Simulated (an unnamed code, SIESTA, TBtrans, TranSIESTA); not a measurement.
# Transport through Os chain with two N atoms in line (relaxed at zero bias, lead layers held)

A study of how the conductance of Os chain with two N atoms in line (relaxed at zero bias, lead layers held) changes with the level of theory. The current runs along the third cell vector; the first and last atoms are layers of the leads.

Method: PBE, numerical atomic orbitals (DZP), PseudoDojo norm-conserving files converted to PSML; other levels are named step by step, in the first sound run; inputs show where later runs differ, in SIESTA 5.4.2, the unnamed code, TranSIESTA 5.4.2 and TBtrans 5.4.2.

Most raw output is cut from this account.

## (1) Set-up

The cell holds 14 atoms: 12 Os and 2 N. Its edges and angles: a = 9.000 Å, b = 9.000 Å, c = 29.849 Å, α = 90.0°, β = 90.0°, γ = 90.0°. Regions: left electrode layer, 4 atoms (4 Os); scattering region, 6 atoms (4 Os and 2 N); right electrode layer, 4 atoms (4 Os). Vacuum lies along a and b. The structure's axis is c.

## (2) Relaxing the channel

The cell was put together by a script, and a conductance hangs on how the channel binds, so the channel relaxes first, in a cell of fixed length. The input lists the atoms that are held; the electrode layers are among them, since they must match the electrode run.

File RELAX.fdf:

```
SystemLabel RELAX
NumberOfAtoms 14
NumberOfSpecies 2
%block ChemicalSpeciesLabel
  1 76 Os
  2 7 N
%endblock ChemicalSpeciesLabel
LatticeConstant 1.0 Ang
%block LatticeVectors
  9.000000 0.000000 0.000000
  0.000000 9.000000 0.000000
  0.000000 0.000000 29.848800
%endblock LatticeVectors
AtomicCoordinatesFormat Ang
%block AtomicCoordinatesAndAtomicSpecies
  4.500000 4.500000 1.140000 1
  4.500000 4.500000 3.420000 1
  4.500000 4.500000 5.700000 1
  4.500000 4.500000 7.980000 1
  4.500000 4.500000 10.260000 1
  4.500000 4.500000 12.540000 1
  4.500000 4.500000 14.264400 2
  4.500000 4.500000 15.584400 2
  4.500000 4.500000 17.308800 1
  4.500000 4.500000 19.588800 1
  4.500000 4.500000 21.868800 1
  4.500000 4.500000 24.148800 1
  4.500000 4.500000 26.428800 1
  4.500000 4.500000 28.708800 1
%endblock AtomicCoordinatesAndAtomicSpecies
XC.Functional GGA
XC.Authors PBE
PAO.BasisSize DZP
PAO.EnergyShift 0.01 Ry
PAO.SplitNorm 0.15
Mesh.Cutoff 300 Ry
ElectronicTemperature 800 K
Spin non-polarized
MaxSCFIterations 100
SCF.MustConverge false
SCF.DM.Tolerance 0.0002
SCF.H.Tolerance 0.002 eV
SCF.Mixer.Method Pulay
SCF.Mixer.Weight 0.1
SCF.Mixer.History 10
WriteMullikenPop 1
%block kgrid.MonkhorstPack
  1 0 0 0.0
  0 1 0 0.0
  0 0 4 0.0
%endblock kgrid.MonkhorstPack
MD.TypeOfRun Broyden
MD.Steps 40
MD.MaxForceTol 0.05 eV/Ang
MD.MaxDispl 0.15 Ang
Geometry.Must.Converge false
WriteForces true
WriteMDXmol true
%block Geometry.Constraints
  atom [1 -- 4]
  atom [11 -- 14]
%endblock Geometry.Constraints
```

The run is started by

```sh
$ OMP_NUM_THREADS=1 mpirun -n 4 siesta RELAX.fdf > relax.out
```

Hardware: 4 MPI ranks of Arm Neoverse V1, shared host.

The steps of the relaxation:

```csv
step,energy less that of the first step (eV)
1,0.0000
2,1.3676
3,-0.6361
4,-0.7772
5,-0.8343
6,-0.8345
7,-0.8361
8,-0.8362
9,-0.8362
```

The atoms that moved most (Å):

```csv
atom,dx,dy,dz,length
Os9,0.000,0.000,0.099,0.099
Os6,0.000,0.000,-0.099,0.099
N7,0.000,0.000,0.059,0.059
N8,0.000,0.000,-0.059,0.059
Os5,0.000,0.000,-0.052,0.052
Os10,0.000,0.000,0.052,0.052
```

This step gave:

```
free energy                            : -33520.2785 eV
Fermi energy                           : -4.192 eV
orbitals                               : 254
largest force component on a free atom : 0.04193 eV/Å
geometry steps                         : 10
```

The path lists 9 of the run's 10 geometries; the energy of the last one is missing from the table. From the first geometry to the last the energy changes by -0.836 eV.

## (3) The same cell by plane waves

This step: PBE, plane waves with PAW; transmission by layers (unnamed code).

Plane waves have no basis tied to the atoms, so this run checks the orbital bases from outside. It uses PAW potentials and a periodic cell whose end atoms stand for the leads. Level: PBE, plane waves with PAW; transmission by layers.

File input.yaml:

```yaml
crystal:
  lattice:
    - [9.0, 0.0, 0.0]
    - [0.0, 9.0, 0.0]
    - [0.0, 0.0, 29.8488]
  atoms:
    - { symbol: Os, position: [0.5000000001, 0.5000000001, 0.0381924902] }
    - { symbol: Os, position: [0.5000000001, 0.5000000001, 0.1145774705] }
    - { symbol: Os, position: [0.5000000001, 0.5000000001, 0.1909624508] }
    - { symbol: Os, position: [0.5000000001, 0.5000000001, 0.2673474311] }
    - { symbol: Os, position: [0.5000000001, 0.5000000004, 0.3420006923] }
    - { symbol: Os, position: [0.4999999995, 0.4999999998, 0.4168132454] }
    - { symbol: "N", position: [0.5000000006, 0.5000000003, 0.4798700258] }
    - { symbol: "N", position: [0.5, 0.5, 0.5201304564] }
    - { symbol: Os, position: [0.5000000001, 0.5000000002, 0.5831869799] }
    - { symbol: Os, position: [0.5000000002, 0.5000000003, 0.6579992259] }
    - { symbol: Os, position: [0.5000000001, 0.5000000001, 0.7326525691] }
    - { symbol: Os, position: [0.5000000001, 0.5000000001, 0.8090375494] }
    - { symbol: Os, position: [0.5000000001, 0.5000000001, 0.8854225297] }
    - { symbol: Os, position: [0.5000000001, 0.5000000001, 0.96180751] }
kpoints:
  mp_grid: { grid: [1, 1, 3] }
hamiltonian:
  xc: pbe
scf:
  occupations: { method: fermi_dirac, width: 0.05 }
output:
  transmission:
    leads: [[0, 1]]
    e_range: [-2.0, 2.0]
    de: 0.05
    kmesh: [1, 1]
    reduced_basis: true
  write_potential: true
  write_density: true
  volumetric_format: npy
```

The run is started by

```sh
$ dft run input.yaml --threads 4 --pin off --max-ram 7168MiB --backend cpu --events-out ev --progress --plain --runs-dir out
```

Wall time 66 s (4 threads); peak memory 3 GiB; 3.7 min of CPU time.

Numbers from this step:

```
free energy                     : -137321.7888 eV
transmission at the Fermi level : 1.965
```

One spin. Table of transmission by energy, zero at the Fermi level:

```csv
energy (eV),transmission
-2.00,1.62
-1.85,1.68
-1.70,1.70
-1.60,1.69
-1.45,1.67
-1.30,1.67
-1.15,1.67
-1.05,1.69
-0.90,1.72
-0.75,1.77
-0.60,1.82
-0.50,1.85
-0.35,1.90
-0.20,1.93
-0.05,1.96
0.00,1.97
0.05,1.97
0.20,1.98
0.35,2.00
0.50,2.01
0.60,2.02
0.75,2.04
0.90,2.05
1.05,2.06
1.15,2.06
1.30,2.04
1.45,2.00
1.60,1.96
1.70,1.93
1.85,1.87
2.00,1.80
```

One spin. The open channels of the lead by energy, zero at the Fermi level:

energy (eV), open channels of the lead and a bar from the least value:
```
   -2.000       4.00 ##########
   -1.800       4.00 ##########
   -1.600       4.00 ##########
   -1.400       6.00 ##############################
   -1.200       6.00 ##############################
   -1.000       6.00 ##############################
   -0.800       6.00 ##############################
   -0.600       6.00 ##############################
   -0.400       6.00 ##############################
   -0.200       6.00 ##############################
    0.000       6.00 ##############################
    0.200       6.00 ##############################
    0.400       4.00 ##########
    0.600       4.00 ##########
    0.800       4.00 ##########
    1.000       4.00 ##########
    1.200       4.00 ##########
    1.400       3.00 
    1.600       3.00 
    1.800       3.00 
    2.000       3.00
```

The transmission at the Fermi level is 1.97.

At the Fermi level the transmission is 1.97.

## (4) Bulk run of the lead

This step: PBE, numerical atomic orbitals (DZP), PseudoDojo norm-conserving files converted to PSML; periodic bulk run (SIESTA 5.4.2).

System of this step: principal layer of the lead. The cell holds 4 atoms: 4 Os. Its edges and angles: a = 9.000 Å, b = 9.000 Å, c = 9.120 Å, α = 90.0°, β = 90.0°, γ = 90.0°. Vacuum lies along a and b. The structure's axis is c.

The half-infinite leads enter through self-energies, which come from the Hamiltonian of one bulk principal layer. This run also gives the lead's Fermi level, to which the junction is matched.

File ELEC.fdf:

```
SystemLabel ELEC
NumberOfAtoms 4
NumberOfSpecies 2
%block ChemicalSpeciesLabel
  1 76 Os
  2 7 N
%endblock ChemicalSpeciesLabel
LatticeConstant 1.0 Ang
%block LatticeVectors
  9.000000 0.000000 0.000000
  0.000000 9.000000 0.000000
  0.000000 0.000000 9.120000
%endblock LatticeVectors
AtomicCoordinatesFormat Ang
%block AtomicCoordinatesAndAtomicSpecies
  4.500000 4.500000 1.140000 1
  4.500000 4.500000 3.420000 1
  4.500000 4.500000 5.700000 1
  4.500000 4.500000 7.980000 1
%endblock AtomicCoordinatesAndAtomicSpecies
XC.Functional GGA
XC.Authors PBE
PAO.BasisSize DZP
PAO.EnergyShift 0.01 Ry
PAO.SplitNorm 0.15
Mesh.Cutoff 300 Ry
ElectronicTemperature 300 K
Spin non-polarized
MaxSCFIterations 200
SCF.MustConverge true
SCF.DM.Tolerance 0.0001
SCF.H.Tolerance 0.001 eV
SCF.Mixer.Method Pulay
SCF.Mixer.Weight 0.1
SCF.Mixer.History 10
WriteMullikenPop 1
%block kgrid.MonkhorstPack
  1 0 0 0.0
  0 1 0 0.0
  0 0 34 0.0
%endblock kgrid.MonkhorstPack
Diag.ParallelOverK true
TS.HS.Save true
TS.DE.Save true
```

The run is started by

```sh
$ OMP_NUM_THREADS=1 mpirun -n 4 siesta ELEC.fdf > dzp.lead.out
```

Numbers from this step:

| Quantity | Value |
| --- | --- |
| free energy | -10985.8749 eV |
| Fermi energy | -4.221 eV |
| orbitals | 76 |
| largest coupling past the next principal layer | 0 eV |

SIESTA lists orbital radii in bohr. The longest on the lead's atoms, 6.45 bohr, is 3.41 Å, so two such orbitals overlap up to 6.82 Å; the nearest atoms of layers two apart are 11.40 Å apart. The projectors of the pseudopotentials let the Hamiltonian reach a little farther than the overlap.

A principal layer may touch only the next one. The stored Hamiltonian has no element past the next layer.

## (5) The junction at zero bias, case PBE, DZP

This step: PBE, numerical atomic orbitals (DZP), PseudoDojo norm-conserving files converted to PSML; open system by non-equilibrium Green functions (TranSIESTA 5.4.2).

System of this step: Os chain with two N atoms in line as built, then relaxed. The cell holds 14 atoms: 12 Os and 2 N. Its edges and angles: a = 9.000 Å, b = 9.000 Å, c = 29.849 Å, α = 90.0°, β = 90.0°, γ = 90.0°. Regions: left electrode layer, 4 atoms (4 Os); scattering region, 6 atoms (4 Os and 2 N); right electrode layer, 4 atoms (4 Os). Vacuum lies along a and b. The structure's axis is c.

Now the junction itself. A periodic cycle gives a start, then the density is found from Green functions with open boundaries, summed on a complex contour that starts below the deepest valence shell.

File DEV.fdf:

```
SystemLabel DEV
NumberOfAtoms 14
NumberOfSpecies 2
%block ChemicalSpeciesLabel
  1 76 Os
  2 7 N
%endblock ChemicalSpeciesLabel
LatticeConstant 1.0 Ang
%block LatticeVectors
  9.000000 0.000000 0.000000
  0.000000 9.000000 0.000000
  0.000000 0.000000 29.848800
%endblock LatticeVectors
AtomicCoordinatesFormat Ang
%block AtomicCoordinatesAndAtomicSpecies
  4.500000 4.500000 1.140000 1
  4.500000 4.500000 3.420000 1
  4.500000 4.500000 5.700000 1
  4.500000 4.500000 7.980000 1
  4.500000 4.500000 10.208310 1
  4.500000 4.500000 12.441375 1
  4.500000 4.500000 14.323544 2
  4.500000 4.500000 15.525270 2
  4.500000 4.500000 17.407432 1
  4.500000 4.500000 19.640487 1
  4.500000 4.500000 21.868800 1
  4.500000 4.500000 24.148800 1
  4.500000 4.500000 26.428800 1
  4.500000 4.500000 28.708800 1
%endblock AtomicCoordinatesAndAtomicSpecies
XC.Functional GGA
XC.Authors PBE
PAO.BasisSize DZP
PAO.EnergyShift 0.01 Ry
PAO.SplitNorm 0.15
Mesh.Cutoff 300 Ry
ElectronicTemperature 300 K
Spin non-polarized
MaxSCFIterations 200
SCF.MustConverge true
SCF.DM.Tolerance 0.002
SCF.H.Tolerance 0.03 eV
TS.SCF.DM.Tolerance 0.0001
TS.SCF.H.Tolerance 2.205e-04 Ry
SCF.Mixer.Method Pulay
SCF.Mixer.Weight 0.1
SCF.Mixer.History 10
WriteMullikenPop 1
%block kgrid.MonkhorstPack
  1 0 0 0.0
  0 1 0 0.0
  0 0 6 0.0
%endblock kgrid.MonkhorstPack
%block TS.Elecs
  Left
  Right
%endblock TS.Elecs
%block TS.Elec.Left
  HS ELEC.TSHS
  DM-init bulk
  chemical-potential Left
  semi-inf-direction -A3
  electrode-position 1
  bulk true
  Eta 0.0001 eV
  Out-of-core true
  tbt.Out-of-core false
%endblock TS.Elec.Left
%block TS.Elec.Right
  HS ELEC.TSHS
  DM-init bulk
  chemical-potential Right
  semi-inf-direction +A3
  electrode-position end -1
  bulk true
  Eta 0.0001 eV
  Out-of-core true
  tbt.Out-of-core false
%endblock TS.Elec.Right
%block TS.ChemPots
  Left
  Right
%endblock TS.ChemPots
%block TS.ChemPot.Left
  mu V/2
  contour.eq
    begin
      C-Left
      T-Left
    end
%endblock TS.ChemPot.Left
%block TS.Contour.C-Left
  part circle
  from -110.0 eV + V/2 to -10 kT + V/2
  points 40
  method g-legendre
%endblock TS.Contour.C-Left
%block TS.Contour.T-Left
  part tail
  from prev to inf
  points 10
  method g-fermi
%endblock TS.Contour.T-Left
%block TS.ChemPot.Right
  mu -V/2
  contour.eq
    begin
      C-Right
      T-Right
    end
%endblock TS.ChemPot.Right
%block TS.Contour.C-Right
  part circle
  from -110.0 eV - V/2 to -10 kT - V/2
  points 40
  method g-legendre
%endblock TS.Contour.C-Right
%block TS.Contour.T-Right
  part tail
  from prev to inf
  points 10
  method g-fermi
%endblock TS.Contour.T-Right
TS.Elecs.Neglect.Principal true
TS.Contours.Eq.Pole 2.5 eV
%block TS.Contours.nEq
  neq
%endblock TS.Contours.nEq
%block TS.Contour.nEq.neq
  part line
  from -|V|/2 - 5 kT to |V|/2 + 5 kT
  delta 0.02 eV
  method mid-rule
%endblock TS.Contour.nEq.neq
SaveElectrostaticPotential true
DM.UseSaveDM true
SolutionMethod transiesta
TS.Voltage 0 eV
TS.SCF.dQ.Converge false
TS.Contours.nEq.Eta 0.005 eV
```

The run is started by

```sh
$ OMP_NUM_THREADS=1 mpirun -n 4 siesta DEV.fdf > dzp.scf0.out
```

Numbers from this step:

```
orbitals                         : 254
excess charge of the open region : 0.0386 e
```

The open region is not held to a fixed charge; it ends 0.039 electron over neutrality, which can shift levels. The largest force on an atom between the electrode layers and over 3 Å from them is 0.36 eV/Å.

(Part 1 of 3 ends here.)

[Logs are printed without paths, hosts, clocks, repeated set-up lines and the standing remarks that a program may print on its own settings, such as how far it seeks lower states.]

[Hosts, paths, dates, database ids (printed as entryN), source tags and the programs' standing remarks are cut or masked in the printed files.]
